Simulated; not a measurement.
**YC (built on the sites of a database entry of ScC): from the cell to its phonons**

Aim: the vibrations of YC (built on the sites of a database entry of ScC), their spectra, and whether the structure is stable.

Program: an electronic-structure code. Level of theory: DFT PBEsol, scalar-relativistic, plane waves, PseudoDojo norm-conserving pseudopotentials. Results are calculated unless marked as measured.

The structure was built from a prototype and need not be the compound's stable phase.

### 1. The structure

The structure is cubic, space group Fm-3m (No. 225). The conventional cell has a = 5.090 Å, b = 5.090 Å, c = 5.090 Å, α = 90.00°, β = 90.00°, γ = 90.00°. Nearest to Y lie 6 C at 2.54 Å. Nearest to C lie 6 Y at 2.54 Å. Farther neighbours are not listed.

### 2. Relaxation

The cell and atoms are relaxed, since residual forces and stress would shift the frequencies.

The input, input.yaml:

```yaml
crystal:
  lattice:
    - [0.0, 2.54487, 2.54487]
    - [2.54487, 0.0, 2.54487]
    - [2.54487, 2.54487, 0.0]
  atoms:
    - { symbol: "Y", position: [0.0, 0.0, 0.0] }
    - { symbol: C, position: [0.5, 0.5, 0.5] }
kpoints:
  mp_grid: { grid: [12, 12, 12] }
hamiltonian:
  xc: pbesol
  pseudopotentials: { kind: nc, accuracy: standard }
scf:
  occupations: { method: gaussian, width: 0.1 }
output:
  forces: true
  stress: true
  eigenvalues: true
  write_density: true
  write_potential: true
  elf: true
  volumetric_format: npy
relax:
  adjacent_minimum: "off"
  f_tol: 0.005
  max_steps: 80
  cell: { stress_tol: 0.05 }
```

Command:

```
> dft run input.yaml --threads 4 --pin off --max-ram 7168MiB --backend cpu --events-out ev --progress --plain --runs-dir out
```

Numbers of over 12 decimals in the logs are rounded to 6 here.

The log of the run:

```text
Engine: dft, aarch64-unknown-linux-gnu
Pseudopotentials: kind: nc
Pseudopotential: Y, nc, valence charge 11, recommended cutoff 979.609905 eV (normal), Y.nc.paw (PseudoDojo's, or run here from an input of PseudoDojo's; its table is named by hamiltonian.pseudopotentials.accuracy)
Pseudopotential: C, nc, valence charge 4, recommended cutoff 1115.666836 eV (normal), C.nc.paw (PseudoDojo's, or run here from an input of PseudoDojo's; its table is named by hamiltonian.pseudopotentials.accuracy)
Functional definition: PBEsol
  exchange = pbesol_x
  correlation = pbesol_c
Crystal: 2 atoms, lattice volume = 32.963 Å³
Basis set: ecut = 1115.666836 eV, 2741 PW (Γ), exchange–correlation on 80×80×80 points (8 copies of the dense FFT grid, shifted against one another)
Bands: 12, of which v1, the nominal top of the filled ones, is band 8 counted from 1 (7 counted from 0)
Symmetry: 48 space group operations
Space group: Fm-3m (ITA 225), of the structure as read, at distance tolerance 3.2e-5 Å
k-points: 72 of 1728
Non-local potential: Y, projectors of the file, l = 0: 2, l = 1: 2, l = 2: 2
Non-local potential: C, projectors of the file, l = 0: 2, l = 1: 2
Initial density: superposition of atomic densities (chi_scale 0.1, normalization cell, long waves kept (reshape's long-wave potential 0.00 eV rms))
Initial wavefunctions: pseudopotential atomic-orbital guess
Functional: x = pbesol(κ = 0.804, μ = 0.123457), c = pbesol(β = 0.046)
SCF iter   1: F=—  HF=-1273.304151 eV  |F-HF|=—  |Δ(HF+E_count)|=         —  Δρ=3.80e-2  dr2=7.54e-1  ethr=3.10e-3  ⟨swp⟩=6.0  Hψ=5396  notcnv=0
preconditioner: auto → none  [metal: Δε(μ)=0.015 eV  Ē_g=16.433 eV  σ=0.100 eV  W_gap=0.08  n_scr=8 (ndim 8)  ℏωp=23.3 eV  f_vac=0.000  D(μ)=1.50/eV (n_scr^D=14)  sad-step TF]
SCF iter   2: F=—  HF=-1273.158442 eV  |F-HF|=—  |Δ(HF+E_count)|=   1.46e-1  Δρ=1.75e-2  dr2=1.04e-1  ethr=3.10e-3  ⟨swp⟩=2.1  Hψ=1617  notcnv=0  defer=4
SCF iter   3: F=—  HF=-1273.150954 eV  |F-HF|=—  |Δ(HF+E_count)|=   7.49e-3  Δρ=5.63e-3  dr2=1.49e-2  ethr=6.90e-4  ⟨swp⟩=1.7  Hψ=933  notcnv=0  defer=15
SCF iter   4: F=—  HF=-1273.149882 eV  |F-HF|=—  |Δ(HF+E_count)|=   1.07e-3  Δρ=8.28e-4  dr2=2.52e-4  ethr=9.95e-5  ⟨swp⟩=2.0  Hψ=1066  notcnv=0  defer=15
SCF iter   5: F=—  HF=-1273.149840 eV  |F-HF|=—  |Δ(HF+E_count)|=   4.25e-5  Δρ=1.67e-4  dr2=3.19e-6  ethr=1.68e-6  ⟨swp⟩=2.5  Hψ=1290  notcnv=0  defer=15
SCF iter   6: F=—  HF=-1273.149844 eV  |F-HF|=—  |Δ(HF+E_count)|=   3.98e-6  Δρ=3.48e-5  dr2=3.64e-7  ethr=2.13e-8  ⟨swp⟩=2.1  Hψ=1225  notcnv=0  defer=16
SCF iter   7: F=-1273.149844 eV  HF=-1273.149844 eV  |F-HF|=1.65e-8  |Δ(HF+E_count)|=   7.77e-8  Δρ=9.51e-6  dr2=2.29e-8  ethr=6.67e-10  ⟨swp⟩=12.6  Hψ=6776  notcnv=0
SCF 1 converged in 7 iterations: F = -1273.149844 eV  dr2 = 2.29e-8
relax step   1: F+E_penalty+E_count = -1273.14984378 eV  Δ(F+E_penalty+E_count) = +0.000e0 eV  max|allowed force component| = 7.297e-30 eV/Å  Δτ_max = 0.0000 Å  P = -4.177 GPa  Ω = 32.963 Å³  (7 SCF iters, dr2 threshold 1.00e-7 eV, accepted)
Crystal: 2 atoms, lattice volume = 30.407 Å³
Basis set: ecut = 1115.666836 eV, 2637 PW (Γ), exchange–correlation on 80×80×80 points (8 copies of the dense FFT grid, shifted against one another)
Initial density: handed on by an earlier stage of this run
Initial wavefunctions: those handed on with the density
iter 1 solved again at ethr=1.31e-4 eV; its pass at ethr=3.10e-3 eV (dr2=1.96e-2 eV) is discarded
SCF iter   1: F=—  HF=-1273.139749 eV  |F-HF|=—  |Δ(HF+E_count)|=         —  Δρ=7.20e-3  dr2=2.04e-2  ethr=1.31e-4  ⟨swp⟩=1.0  Hψ=7015  notcnv=0
preconditioner: auto → none  [metal: Δε(μ)=0.026 eV  Ē_g=16.614 eV  σ=0.100 eV  W_gap=0.15  n_scr=8 (ndim 8)  ℏωp=24.3 eV  f_vac=0.000  D(μ)=1.70/eV (n_scr^D=14)]
SCF iter   2: F=—  HF=-1273.136581 eV  |F-HF|=—  |Δ(HF+E_count)|=   3.17e-3  Δρ=3.97e-3  dr2=7.03e-3  ethr=1.31e-4  ⟨swp⟩=2.1  Hψ=1195  notcnv=0
SCF iter   3: F=—  HF=-1273.134780 eV  |F-HF|=—  |Δ(HF+E_count)|=   1.80e-3  Δρ=8.28e-4  dr2=1.85e-4  ethr=4.68e-5  ⟨swp⟩=2.1  Hψ=1085  notcnv=0
SCF iter   4: F=—  HF=-1273.134755 eV  |F-HF|=—  |Δ(HF+E_count)|=   2.51e-5  Δρ=1.35e-4  dr2=2.95e-6  ethr=1.23e-6  ⟨swp⟩=2.8  Hψ=1342  notcnv=0
SCF iter   5: F=-1273.134756 eV  HF=-1273.134756 eV  |F-HF|=3.08e-8  |Δ(HF+E_count)|=   4.22e-7  Δρ=2.26e-5  dr2=1.37e-7  ethr=1.33e-9  ⟨swp⟩=13.2  Hψ=7412  notcnv=0
SCF 2 converged in 5 iterations: F = -1273.134756 eV  dr2 = 1.37e-7
relax step   2: F+E_penalty+E_count = -1273.13475571 eV  Δ(F+E_penalty+E_count) = +1.509e-2 eV  max|allowed force component| = 5.818e-30 eV/Å  Δτ_max = 0.0000 Å  P = +6.899 GPa  Ω = 30.407 Å³  energy of the carried Pulay correction = +7.479e-4 eV  (5 SCF iters, dr2 threshold 2.00e-7 eV, rejected (line search))
Crystal: 2 atoms, lattice volume = 31.950 Å³
Basis set: ecut = 1115.666836 eV, 2733 PW (Γ), exchange–correlation on 80×80×80 points (8 copies of the dense FFT grid, shifted against one another)
iter 1 solved again at ethr=5.89e-5 eV; its pass at ethr=3.10e-3 eV (dr2=8.83e-3 eV) is discarded
SCF iter   1: F=—  HF=-1273.166814 eV  |F-HF|=—  |Δ(HF+E_count)|=         —  Δρ=4.61e-3  dr2=9.09e-3  ethr=5.89e-5  ⟨swp⟩=1.0  Hψ=6887  notcnv=0
preconditioner: auto → none  [metal: Δε(μ)=0.016 eV  Ē_g=16.439 eV  σ=0.100 eV  W_gap=0.09  n_scr=8 (ndim 8)  ℏωp=23.7 eV  f_vac=0.000  D(μ)=1.81/eV (n_scr^D=14)]
SCF iter   2: F=—  HF=-1273.165497 eV  |F-HF|=—  |Δ(HF+E_count)|=   1.32e-3  Δρ=2.63e-3  dr2=3.31e-3  ethr=5.89e-5  ⟨swp⟩=2.1  Hψ=1108  notcnv=0
SCF iter   3: F=—  HF=-1273.164643 eV  |F-HF|=—  |Δ(HF+E_count)|=   8.54e-4  Δρ=5.08e-4  dr2=7.54e-5  ethr=2.21e-5  ⟨swp⟩=2.1  Hψ=1100  notcnv=0
SCF iter   4: F=—  HF=-1273.164634 eV  |F-HF|=—  |Δ(HF+E_count)|=   9.57e-6  Δρ=8.56e-5  dr2=1.57e-6  ethr=5.03e-7  ⟨swp⟩=2.9  Hψ=1369  notcnv=0
SCF iter   5: F=—  HF=-1273.164633 eV  |F-HF|=—  |Δ(HF+E_count)|=   2.53e-7  Δρ=1.49e-5  dr2=7.99e-8  ethr=1.04e-8  ⟨swp⟩=2.2  Hψ=1336  notcnv=0
SCF iter   6: F=—  HF=-1273.164633 eV  |F-HF|=—  |Δ(HF+E_count)|=   1.12e-8  Δρ=1.54e-6  dr2=2.27e-10  ethr=5.33e-10  ⟨swp⟩=2.2  Hψ=1372  notcnv=0
SCF iter   7: F=-1273.164633 eV  HF=-1273.164633 eV  |F-HF|=1.46e-11  |Δ(HF+E_count)|=  2.78e-10  Δρ=2.50e-7  dr2=1.92e-11  ethr=1.00e-12  ⟨swp⟩=8.1  Hψ=4554  notcnv=0
SCF 3 converged in 7 iterations: F = -1273.164633 eV  dr2 = 1.92e-11
relax step   3: F+E_penalty+E_count = -1273.16463333 eV  Δ(F+E_penalty+E_count) = -1.479e-2 eV  max|allowed force component| = 3.369e-30 eV/Å  Δτ_max = 0.0000 Å  P = -0.309 GPa  Ω = 31.950 Å³  energy of the carried Pulay correction = +2.893e-4 eV  (7 SCF iters, accepted)
[...]
relax step   4: F+E_penalty+E_count = -1273.16472777 eV  Δ(F+E_penalty+E_count) = -9.444e-5 eV  max|allowed force component| = 3.188e-30 eV/Å  Δτ_max = 0.0000 Å  P = +0.015 GPa  Ω = 31.872 Å³  energy of the carried Pulay correction = +3.120e-4 eV  (3 SCF iters, dr2 threshold 2.00e-7 eV, accepted)
Initial wavefunctions: pseudopotential atomic-orbital guess (no wavefunctions were taken with the density)
iter 1 solved again at ethr=5.49e-8 eV; its pass at ethr=3.10e-3 eV (dr2=8.24e-6 eV) is discarded
SCF iter   1: F=—  HF=-1273.164463 eV  |F-HF|=—  |Δ(HF+E_count)|=         —  Δρ=4.57e-5  dr2=1.76e-7  ethr=5.49e-8  ⟨swp⟩=4.9  Hψ=8720  notcnv=0
preconditioner: auto → none  [metal: Δε(μ)=0.008 eV  Ē_g=16.456 eV  σ=0.100 eV  W_gap=0.04  n_scr=8 (ndim 8)  ℏωp=23.7 eV  f_vac=0.000  D(μ)=1.79/eV (n_scr^D=14)]
SCF iter   2: F=—  HF=-1273.164465 eV  |F-HF|=—  |Δ(HF+E_count)|=   1.40e-6  Δρ=2.30e-5  dr2=3.51e-8  ethr=1.17e-9  ⟨swp⟩=2.4  Hψ=1330  notcnv=0
SCF iter   3: F=—  HF=-1273.164465 eV  |F-HF|=—  |Δ(HF+E_count)|=   7.70e-8  Δρ=3.44e-6  dr2=4.02e-9  ethr=2.34e-10  ⟨swp⟩=2.0  Hψ=1101  notcnv=0
SCF iter   4: F=—  HF=-1273.164465 eV  |F-HF|=—  |Δ(HF+E_count)|=  5.60e-10  Δρ=1.65e-6  dr2=4.60e-10  ethr=2.68e-11  ⟨swp⟩=2.1  Hψ=1140  notcnv=0
SCF iter   5: F=—  HF=-1273.164465 eV  |F-HF|=—  |Δ(HF+E_count)|=  2.18e-10  Δρ=3.96e-7  dr2=2.36e-11  ethr=3.06e-12  ⟨swp⟩=2.6  Hψ=1195  notcnv=0
SCF iter   6: F=-1273.164465 eV  HF=-1273.164465 eV  |F-HF|=9.09e-13  |Δ(HF+E_count)|=  1.64e-11  Δρ=5.25e-8  dr2=2.11e-13  ethr=1.00e-12  ⟨swp⟩=7.2  Hψ=3889  notcnv=0
SCF 5 converged in 6 iterations: F = -1273.164465 eV  dr2 = 2.11e-13
relax step   5: F+E_penalty+E_count = -1273.16446479 eV  Δ(F+E_penalty+E_count) = +2.630e-4 eV  max|allowed force component| = 6.409e-30 eV/Å  Δτ_max = 0.0000 Å  P = +0.002 GPa  Ω = 31.872 Å³  stress off target by 2.23e-3 GPa  SCF on the basis re-selected at this cell (its energy is not comparable with the rows above)  (6 SCF iters)
basis re-selected at this cell: Δ(F+E_penalty+E_count) = +2.630e-4 eV, ΔP = -0.013 GPa vs the last step (what re-selecting the basis moved, of the pressure what is left beyond the Pulay correction that the steps carried, after the strain that the cell walked since its last selection, with what the two solves' SCF thresholds leave and, on support functions, any second-order correction that the steps lacked; it is no m [...]
SCF converged after 6 iterations
Free energy (F): -1273.164465 eV
Harris-Foulkes:  -1273.164465 eV  (|F-HF|=9.09e-13)
Internal energy: -1273.155528 eV  (E = F + TS)
E sigma→0 (E₀):  -1273.159996 eV
Entropy (-TS):   -0.008937 eV (-4.468 meV/atom)
Fermi energy:    10.625795 eV
--- Per-component energies (eV) ---
  E_band       = -64.648170
  E_kinetic    = 419.722272
  E_local      = -651.190399  (includes V_loc(G=0)·N_el)
  E_nonlocal   = 111.923594
  E_hartree    = 154.340925
  E_xc         = -272.211490
  E_vxc        = -253.785490  (∫ρ·V_xc dr)
  E_ewald      = -1035.740430
  E_smearing   = -0.008937  (= −TS)
  E_closure    = 0.000000  (closes the sum)
  Σ components = -1273.164465   (vs F -1273.164465, Δ=0.00e0)
--- Forces (eV/Å), atoms counted from 1 ---
  atom   1  Y     -0.00000000     0.00000000    -0.00000000
  atom   2  C      0.00000000    -0.00000000    -0.00000000
  max |Σ_I F_I| component: 1.24e-29 eV/Å
--- Stress (GPa, compression-positive) ---
        0.002234      -0.000000      -0.000000
       -0.000000       0.002234      -0.000000
       -0.000000      -0.000000       0.002234
  P = ⅓ Tr σ = 0.0022 GPa (0.022 kbar)
--- Band table (eV; the first three rows and the last of 72) ---
  k-point 0: bands = [... 4 lower, 1.1115, 12.2219, 12.2219, 12.2219, 13.9485, 13.9485, 13.9485, 15.7031]
  k-point 1: bands = [... 4 lower, 1.2446, 11.6533, 11.8536, 11.8536, 14.1443, 14.1443, 14.1509, 16.1683]
  k-point 2: bands = [... 4 lower, 1.6157, 10.5525, 11.1509, 11.1509, 14.4362, 14.6124, 14.6124, 17.2545]
  k-point 71: bands = [... 4 lower, 2.5955, 9.5854, 9.9198, 9.9198, 15.3172, 15.3172, 18.5070, 18.9796]
--- Relaxed structure (4 steps of the walk, 3 accepted, 1 SCFs on fresh bases) ---
  F+E_penalty+E_count = -1273.16446479 eV   max|allowed force component| = 6.409e-30 eV/Å   (the final SCF, on the basis selected at the relaxed cell)
  cell:  # Å, volume = 31.8720 Å³
    - [0, 2.516477, 2.516477]
    - [2.516477, 0, 2.516477]
    - [2.516477, 2.516477, 0]
  atoms:
    - { symbol: Y, position: [0, 0, 0] }
    - { symbol: C, position: [0.5, 0.5, 0.5] }
```

Run time: 30 s. Hardware: 4 threads of Arm Neoverse N1, shared host; peak memory 0.43 GiB; 67 s of CPU time.

Step by step:

```
step  energy less that of the first step (eV)  largest force component (eV/Å)  pressure (GPa)  volume (Å³)
   1                                   0.0000                          0.0000           -4.18        32.96
   2                                   0.0151                          0.0000            6.90        30.41
   3                                  -0.0148                          0.0000           -0.31        31.95
   4                                  -0.0149                          0.0000            0.02        31.87
  5*                                  -0.0146                          0.0000            0.00        31.87
```

Relaxation steps marked * repeat the geometry before them on a plane-wave basis chosen anew for their cell, so energy and pressure can jump there. Relaxation step 2 was tried and not accepted.

The run keeps the 48 symmetry operations that it works with, so distortions that break them were not tested.

```
conventional cell, symmetrised  before  after  change
                         a (Å)   5.090  5.033  -1.1 %
                         b (Å)   5.090  5.033  -1.1 %
                         c (Å)   5.090  5.033  -1.1 %
              volume (Å³/atom)   16.48  15.94  -3.3 %
```

Final coordinates:

```cif
data_structure
_symmetry_space_group_name_H-M 'P 1'
_symmetry_Int_Tables_number 1
_cell_length_a 3.5588
_cell_length_b 3.5588
_cell_length_c 3.5588
_cell_angle_alpha 60.000
_cell_angle_beta 60.000
_cell_angle_gamma 60.000
_cell_volume 31.87
loop_
_atom_site_label
_atom_site_type_symbol
_atom_site_fract_x
_atom_site_fract_y
_atom_site_fract_z
_atom_site_occupancy
Y1 Y 0.00000 0.00000 0.00000 1
C2 C 0.50000 0.50000 0.50000 1
```

This step gave:

```
pressure          : 0.002234 GPa
volume per atom   : 15.94 Å³
gap on the k-mesh : 0 eV
```

ELF in the ac plane of the conventional cell at fractional y = 0.000, with atoms of Y and C within 0.2 Å of it. It is the smooth field of the valence electrons, not physical close to the nuclei.

Ten even steps from '0' (0.10) to '9' (0.83), each cell a mean:
```
39726942883496
98305998972179
52003566641014
32200022100123
88620378510478
69822898951698
06835930882682
28834963972694
89721799830599
66410145200356
21001233220002
85104788862037
89516986982289
08826820683593
```
Columns run along a (5.0 Å), rows up along c (5.0 Å), edges of the conventional cell, whose origin can differ from the input's. Atoms in or near the plane, at fractional coordinates: Y at (0.00, 0.00), Y at (0.50, 0.50), C at (0.50, 0.00), C at (0.00, 0.50).

Electrostatic potential energy in the ac plane of the conventional cell at fractional y = 0.000, with atoms of Y and C within 0.2 Å of it. With pseudopotentials it is smooth inside the atoms' cores, unlike the true potential.

Values in eV, 14 rows by 14 columns, each cell a mean:
```
-121  -77  -14    6   10   -1  -39  -52  -17    8    9   -1  -41 -111
 -51  -25   -1    9   12    9   -1   -5    5   12   11    5  -12  -41
  -3    2    8   11   13   12   10    9   11   13   12   10    5   -1
   9   10   12   12   11    9    6    5    7   10   12   12   11    9
   6   10   13   12    8   -1  -14  -19   -7    4   10   13   12    8
 -25   -4   10   10    2  -25  -77  -91  -48   -7    7   11    5  -17
 -69  -25    6    9   -3  -51 -121 -125  -91  -19    5    9   -5  -52
 -52  -17    8    9   -1  -41 -111 -121  -77  -14    6   10   -1  -39
  -5    5   12   11    5  -12  -41  -51  -25   -1    9   12    9   -1
   9   11   13   12   10    5   -1   -3    2    8   11   13   12   10
   5    7   10   12   12   11    9    9   10   12   12   11    9    6
 -19   -7    4   10   13   12    8    6   10   13   12    8   -1  -14
 -91  -48   -7    7   11    5  -17  -25   -4   10   10    2  -25  -77
-125  -91  -19    5    9   -5  -52  -69  -25    6    9   -3  -51 -121
```
Columns run along a (5.0 Å; values clipped at the 3rd and 97th percentile), rows up along c (5.0 Å), edges of the conventional cell, whose origin can differ from the input's. Atoms in or near the plane, at fractional coordinates: Y at (0.00, 0.00), Y at (0.50, 0.50), C at (0.50, 0.00), C at (0.00, 0.50).

Valence density in the ac plane of the conventional cell at fractional y = 0.000, with atoms of Y and C within 0.2 Å of it. It is the smooth field of the valence electrons, not physical close to the nuclei.

Ten even steps from '0' (0.1 e/Å³) to '9' (3.0 e/Å³), each cell a mean:
```
59300244310178
85100123200037
21000001000001
00000000000000
11000134200001
43101599820023
34102852940134
43101785930024
32000378510012
10000012100000
00000000000000
42000011100013
98200234310159
29401343410285
```
Columns run along a (5.0 Å), rows up along c (5.0 Å), edges of the conventional cell, whose origin can differ from the input's. Atoms in or near the plane, at fractional coordinates: Y at (0.00, 0.00), Y at (0.50, 0.50), C at (0.50, 0.00), C at (0.00, 0.50).

In this step the volume went from 16.48 to 15.94 Å³/atom.

### 3. Relaxing to small forces for the phonons

Phonons need a cell at rest on their own settings, so the relaxation is repeated with tight tolerances on forces and stress, using the mesh and the filling of the phonon run that follows.

input.yaml, the sections that differ from step 2:

```yaml
crystal:
  lattice:
    - [0.0, 2.5164772049, 2.5164772049]
    - [2.5164772049, 0.0, 2.5164772049]
    - [2.5164772049, 2.5164772049, 0.0]
  atoms:
    - { symbol: "Y", position: [0.0, 0.0, 0.0] }
    - { symbol: C, position: [0.5, 0.5, 0.5] }
scf:
  occupations: { method: methfessel_paxton, width: 0.15 }
output:
  forces: true
  stress: true
  eigenvalues: true
relax:
  adjacent_minimum: "off"
  f_tol: 0.001
  max_steps: 60
  cell: { stress_tol: 0.01 }
# kpoints, hamiltonian: as in step 2
```

The log of the run:

```text
[...]
Crystal: 2 atoms, lattice volume = 31.872 Å³
Basis set: ecut = 1115.666836 eV, 2733 PW (Γ), exchange–correlation on 80×80×80 points (8 copies of the dense FFT grid, shifted against one another)
Bands: 12, of which v1, the nominal top of the filled ones, is band 8 counted from 1 (7 counted from 0)
Symmetry: 48 space group operations
[...]
k-points: 72 of 1728
[...]
k-point 71: bands = [... 4 lower, 2.5976, 9.5873, 9.9219, 9.9219, 15.3194, 15.3194, 18.5095, 18.9825]
--- Relaxed structure (3 steps of the walk, 2 accepted, 1 SCFs on fresh bases) ---
[...]
cell:  # Å, volume = 31.8680 Å³
    - [0, 2.516374, 2.516374]
    - [2.516374, 0, 2.516374]
    - [2.516374, 2.516374, 0]
  atoms:
    - { symbol: Y, position: [0, 0, 0] }
    - { symbol: C, position: [0.5, 0.5, 0.5] }
[key lines of the parts left out:]
SCF converged after 4 iterations
Free energy (F): -1273.160736 eV
Fermi energy:    10.627291 eV
P = ⅓ Tr σ = 0.0001 GPa (0.001 kbar)
```

It took 20 s on 4 threads; peak memory 0.42 GiB; 43 s of CPU time.

Little changed from the start: no atom moved by 0.005 Å and no cell edge by 0.1 %.

Numbers from this step:

* pressure: 1.20e-4 GPa
* volume per atom: 15.93 Å³

The forces vanish by symmetry and the pressure is 0.000 GPa, within the tolerances set. The cell now holds 15.93 Å³/atom.

[end of part 1 of 3]

[Logs are printed without paths, hosts, clocks, repeated set-up lines and the standing remarks that a program may print on its own settings, such as how far it seeks lower states.]

[Hosts, paths, dates, database ids (printed as entryN), source tags and the programs' standing remarks are cut or masked in the printed files.]
